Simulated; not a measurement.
# Co(0001) / 3 layers hBN / Co(0001): current against voltage, part 2 of 2

How does Co(0001) / 3 layers hBN / Co(0001) conduct as the bias rises, and where does the voltage fall?

unnamed code; plane-wave DFT, PBE+D3(BJ), PAW files, collinear spin; relaxation of a short slab with its lowest layers held; PAW set soft_1 (the session's first sound run).

So far. Step 2 (Relaxing the junction's middle): The largest force component on a free atom ends at 0.015 eV/Å, under the tolerance of 0.03, after 7 steps. Step 3 (The bias sweep): The biased cycles converged, and the potential of a lead differs from one period to the next by at most 21 meV, within some hundredths of an eV as wanted.

## 5. The sweep with antiparallel moments

The upper electrode's moments are turned round and all else is kept, so that majority electrons of one side must enter minority states of the other.

This step: plane-wave DFT, PBE, PAW files, collinear spin; density and current solved under bias between two reservoirs (Landauer), middle relaxed in a short slab, bulk layers laid on; PAW set soft_1.

The input, input.yaml:

```yaml
crystal:
  lattice:
    - [2.5054, 0.0, 0.0]
    - [-1.2527, 2.1697400466, 0.0]
    - [0.0, 0.0, 71.259678537]
  atoms:
    - { symbol: Co, position: [0.0, 0.0, 0.0982322703], spin: 2.0 }
    - { symbol: Co, position: [0.3333333333, 0.6666666667, 0.1269252147], spin: 2.0 }
    - { symbol: Co, position: [0.0, 0.0, 0.1556181592], spin: 2.0 }
    - { symbol: Co, position: [0.3333333333, 0.6666666667, 0.1843111037], spin: 2.0 }
    - { symbol: Co, position: [0.0, 0.0, 0.2130040482], spin: 2.0 }
    - { symbol: Co, position: [0.3333333333, 0.6666666667, 0.2416969927], spin: 2.0 }
    - { symbol: Co, position: [0.0, 0.0, 0.2703899371], spin: 2.0 }
    - { symbol: Co, position: [0.3333333333, 0.6666666667, 0.2990828816], spin: 2.0 }
    - { symbol: Co, position: [0.0, 0.0, 0.3277758261], spin: 2.0 }
    - { symbol: Co, position: [0.3333333333, 0.6666666667, 0.3564687706], spin: 2.0 }
    - { symbol: Co, position: [0.0, 0.0, 0.3851617151], spin: 2.0 }
    - { symbol: Co, position: [0.3333333333, 0.6666666667, 0.4132452011], spin: 2.0 }
    - { symbol: Co, position: [0.0, 0.0, 0.4402697233], spin: 2.0 }
    - { symbol: "N", position: [0.0, 0.0, 0.4699029192] }
    - { symbol: B, position: [0.3333333333, 0.6666666667, 0.4681858355] }
    - { symbol: "N", position: [0.3333333333, 0.6666666667, 0.5140267905] }
    - { symbol: B, position: [0.0, 0.0, 0.5140335911] }
    - { symbol: "N", position: [0.0, 0.0, 0.5582142962] }
    - { symbol: B, position: [0.3333333333, 0.6666666667, 0.5599311729] }
    - { symbol: Co, position: [0.0, 0.0, 0.5878586483], spin: -2.0 }
    - { symbol: Co, position: [0.3333333333, 0.6666666667, 0.6148382849], spin: -2.0 }
    - { symbol: Co, position: [0.0, 0.0, 0.6435312294], spin: -2.0 }
    - { symbol: Co, position: [0.3333333333, 0.6666666667, 0.6722241739], spin: -2.0 }
    - { symbol: Co, position: [0.0, 0.0, 0.7009171184], spin: -2.0 }
    - { symbol: Co, position: [0.3333333333, 0.6666666667, 0.7296100629], spin: -2.0 }
    - { symbol: Co, position: [0.0, 0.0, 0.7583030073], spin: -2.0 }
    - { symbol: Co, position: [0.3333333333, 0.6666666667, 0.7869959518], spin: -2.0 }
    - { symbol: Co, position: [0.0, 0.0, 0.8156888963], spin: -2.0 }
    - { symbol: Co, position: [0.3333333333, 0.6666666667, 0.8443818408], spin: -2.0 }
    - { symbol: Co, position: [0.0, 0.0, 0.8730747853], spin: -2.0 }
    - { symbol: Co, position: [0.3333333333, 0.6666666667, 0.9017677297], spin: -2.0 }
magnetization:
  spin_polarized: true
kpoints:
  mp_grid: { grid: [9, 9, 1] }
hamiltonian:
  xc: pbe
  pseudopotentials: { kind: paw, paw: { folder: soft_1 } }
scf:
  occupations: { method: fermi_dirac, width: 0.1 }
  max_iter: 80
output:
  current_voltage:
    leads: [[4, 6], [25, 27]]
    bias: [0.25, 0.5, 1.0]
    kmesh: [24, 24]
    de: 0.036
    electrode_ends: [12, 19]
  write_potential: true
  write_density: true
  volumetric_format: npy
```

The run is started by

```bash
$ dft run input.yaml --threads 4 --pin off --max-ram 15360MiB --backend cpu --events-out ev --progress --plain --runs-dir out
```

It took 43 min on 4 threads of Arm Neoverse V1, shared host; peak memory 4.3 GiB.

This step gave:

* magnetization: 1.595 μB
* absolute magnetization: 43.99 μB
* conductance at 0 V: 2.61e11 S/m²
* conductance at 0 V per cell: 1.83e-4 G₀
* current at 0.25 V: 3.71e-9 A
* current at 0.5 V: 8.24e-9 A
* voltage drop at 0.5 V: 0.4990 V
* current at 1 V: 2.46e-8 A
* voltage drop at 1 V: 0.9980 V
* I/V at the lowest positive bias, per cell: 1.92e-4 G₀

Cell area 5.436 Å². Table of current through one cell by bias:

```csv
bias (V),I (nA),current ampere up (nA),current_ampere down (nA)
0.000,0,0,0
0.250,3.71,2.16,1.55
0.500,8.24,5.52,2.73
1.000,24.6,17.0,7.57
```

Curves for up to five of the biases; the window between the two Fermi levels is ±V/2. Transmission per spin, zone mean, spin up against energy, zero at the mean Fermi level; read off at these points:

```csv
energy (eV),0 V,0.25 V,0.5 V,1 V
-0.792,-,-,-,1.5e-4
-0.684,-,-,-,2.3e-4
-0.576,-,-,-,1.7e-4
-0.468,-,-,2.8e-4,2.3e-4
-0.324,-,1.7e-4,2.0e-4,3.0e-4
-0.216,1.8e-4,2.0e-4,1.8e-4,3.3e-4
-0.108,2.0e-4,1.9e-4,2.5e-4,3.5e-4
-0.072,2.2e-4,2.0e-4,2.3e-4,3.4e-4
0.000,1.9e-4,2.3e-4,2.5e-4,4.4e-4
0.108,2.2e-4,2.4e-4,3.5e-4,4.7e-4
0.144,2.5e-4,2.7e-4,3.4e-4,4.9e-4
0.216,2.4e-4,3.4e-4,4.2e-4,4.0e-4
0.324,-,4.0e-4,5.6e-4,5.5e-4
0.468,-,-,4.2e-4,8.5e-4
0.576,-,-,-,7.7e-4
0.684,-,-,-,8.3e-4
0.792,-,-,-,8.8e-4
```

Curves for up to five of the biases; the window between the two Fermi levels is ±V/2. The transmission per spin, zone mean, spin down by energy, zero at the mean Fermi level; read off at these points:

```csv
energy (eV),0 V,0.25 V,0.5 V,1 V
-0.792,-,-,-,2.4e-4
-0.720,-,-,-,2.8e-4
-0.648,-,-,-,2.5e-4
-0.612,-,-,-,2.3e-4
-0.540,-,-,3.8e-4,2.0e-4
-0.468,-,-,1.8e-4,2.8e-4
-0.396,-,7.7e-5,1.4e-4,2.5e-4
-0.360,-,3.8e-5,1.3e-4,2.7e-4
-0.288,1.2e-4,8.4e-5,8.1e-5,3.5e-4
-0.216,1.9e-4,6.3e-5,4.8e-5,1.7e-4
-0.144,1.6e-4,1.2e-4,8.8e-5,1.6e-4
-0.108,1.6e-4,1.5e-4,6.4e-5,1.7e-4
-0.036,1.7e-4,1.5e-4,1.1e-4,1.3e-4
0.000,1.6e-4,1.6e-4,1.6e-4,1.1e-4
0.036,1.8e-4,1.5e-4,1.9e-4,1.1e-4
0.108,2.1e-4,1.7e-4,1.8e-4,1.4e-4
0.144,2.4e-4,1.9e-4,2.3e-4,1.1e-4
0.216,2.4e-4,2.3e-4,2.0e-4,1.5e-4
0.288,3.2e-4,2.9e-4,2.2e-4,1.8e-4
0.360,-,2.7e-4,2.5e-4,1.9e-4
0.396,-,3.1e-4,2.8e-4,2.7e-4
0.468,-,-,2.6e-4,2.2e-4
0.540,-,-,3.3e-4,2.5e-4
0.612,-,-,-,2.8e-4
0.648,-,-,-,3.1e-4
0.720,-,-,-,2.7e-4
0.792,-,-,-,3.5e-4
```

Table of open channels of the leads at 0 V, zone mean by energy, zero at the Fermi level:

```csv
energy (eV),channels left up,channels_left down,channels right up,channels_right down
-0.288,0.533,1.23,1.23,0.533
-0.252,0.531,1.26,1.26,0.531
-0.216,0.531,1.29,1.29,0.531
-0.180,0.594,1.26,1.26,0.594
-0.144,0.562,1.27,1.29,0.562
-0.108,0.583,1.28,1.28,0.583
-0.072,0.583,1.24,1.24,0.583
-0.036,0.583,1.30,1.30,0.583
0.000,0.583,1.28,1.28,0.583
0.036,0.583,1.32,1.32,0.583
0.072,0.573,1.28,1.28,0.573
0.108,0.573,1.31,1.31,0.573
0.144,0.562,1.31,1.31,0.562
0.180,0.542,1.26,1.26,0.542
0.216,0.562,1.22,1.22,0.562
0.252,0.604,1.24,1.24,0.604
0.288,0.604,1.20,1.20,0.604
```

Table of Hartree potential energy less that at 0 V, planar mean by z:

```csv
z (Å),0.25 V (eV),0.5 V (eV),1 V (eV)
0,-0.0032,-0.0066,-0.016
2,0.0442,0.0883,0.176
4,0.0908,0.182,0.364
6,0.122,0.244,0.488
8,0.121,0.243,0.486
10,0.121,0.243,0.486
12,0.121,0.243,0.486
14,0.121,0.243,0.486
16,0.121,0.243,0.485
18,0.121,0.242,0.485
20,0.121,0.242,0.485
22,0.121,0.243,0.485
24,0.121,0.243,0.486
26,0.121,0.243,0.486
28,0.121,0.243,0.486
30,0.121,0.242,0.484
32,0.119,0.238,0.477
34,0.0997,0.200,0.400
36,0.00543,0.0113,0.0249
38,-0.0436,-0.0866,-0.170
40,-0.115,-0.230,-0.459
42,-0.129,-0.257,-0.514
44,-0.128,-0.257,-0.513
46,-0.129,-0.257,-0.514
48,-0.129,-0.257,-0.514
50,-0.128,-0.257,-0.514
52,-0.128,-0.256,-0.512
54,-0.128,-0.256,-0.512
56,-0.129,-0.257,-0.514
58,-0.129,-0.257,-0.514
60,-0.129,-0.258,-0.514
62,-0.129,-0.258,-0.514
64,-0.128,-0.256,-0.512
66,-0.122,-0.244,-0.495
68,-0.0796,-0.160,-0.327
70,-0.0327,-0.0661,-0.137
```

The conductance at 0 V is 2.6e11 S/m², 55 % under the 5.8e11 S/m² of the last finished run.

## 6. Differences of the sweep

This step: plane-wave DFT, PBE, PAW files, collinear spin; density and current solved under bias between two reservoirs (Landauer), differences of the sweep; PAW set soft_1.

dI/dV by differences against bias:

```csv
bias (V),dI/dV by differences (G0 a cell)
0.125,1.9e-4
0.375,2.3e-4
0.750,4.2e-4
```

## 7. Magnetoresistance at zero bias

This step: plane-wave DFT, PBE, PAW files, collinear spin; density and current solved under bias between two reservoirs (Landauer), middle relaxed in a short slab, bulk layers laid on; (parallel - antiparallel) / antiparallel; PAW set soft_1.

Numbers from this step:

```yaml
parallel: 5.78e11
antiparallel: 2.61e11
tunnel_magnetoresistance: 121.1 %
```

The parallel state passes 2.21 times what the antiparallel one does.

## 8. Magnetoresistance at 0.5 V

This step gave:

| Property | Result |
| --- | --- |
| parallel | 1.46e-8 |
| antiparallel | 8.24e-9 |
| tunnel magnetoresistance | 77.23 % |

The parallel state passes 1.77 times what the antiparallel one does.

## 9. Magnetoresistance at 1 V

This step gave:

- parallel: 2.61e-8
- antiparallel: 2.46e-8
- tunnel magnetoresistance: 6.103 %

The parallel state passes 1.06 times what the antiparallel one does.

## 10. Outcome

```yaml
conductance_at_0_v_parallel_moments: 5.8e11 S/m²
current_density_at_0p25_v_parallel_moments: 1.43e11 A/m²
current_density_at_0p5_v_parallel_moments: 2.69e11 A/m²
current_density_at_1_v_parallel_moments: 4.80e11 A/m²
voltage_drop_at_1_v_parallel_moments: 0.998 V
tunnel_magnetoresistance_at_zero_bias: 121 %
tunnel_magnetoresistance_of_the_current_at_0p5_v: 77.2 %
tunnel_magnetoresistance_of_the_current_at_1_v: 6.10 %
```

In words: With parallel moments the junction passes 4.8e11 A/m² at 1 V and has a conductance of 5.8e11 S/m² at 0 V; the magnetoresistance at zero bias is 121 %. With 4.1e-4 G0 per surface cell the junction is in the tunnelling regime. 99.8 % of the bias falls between the cuts in the two leads at 1 V, the rest at the reservoirs. I/V changes by a factor of 0.84 from 0.25 to 1 V: the curve is sublinear. The program's estimate of what unresolved edges and levels may hide is 0.53 times the current at worst; it passes a fifth at 0.25 and 1 V, so those currents, and ratios taken from them, are uncertain by as much. On every other k-point the current of the parallel run differs by up to 1.7 % (at 0.25 V), a sign, though no proof, that the mesh serves. On every other k-point the current of the antiparallel run differs by up to 14 % (at 0.25 V), so the mesh isn't converged. There the estimate for unresolved edges and levels reaches 0.33 times the current. The magnetoresistance goes from 121 % at zero bias to 6.1 % at the largest bias. Spin flips, magnons and disorder, which lower it in experiments, are absent. A semilocal functional makes the barrier's gap too small, which is expected to leave the current too high. One magnetic start was tried for each arrangement, and the two spins conduct in parallel without mixing. The hBN is strained by 0.056 % in plane.

[Logs are printed without paths, hosts, clocks, repeated set-up lines and the standing remarks that a program may print on its own settings, such as how far it seeks lower states.]

[Hosts, paths, dates, database ids (printed as entryN), source tags and the programs' standing remarks are cut or masked in the printed files.]
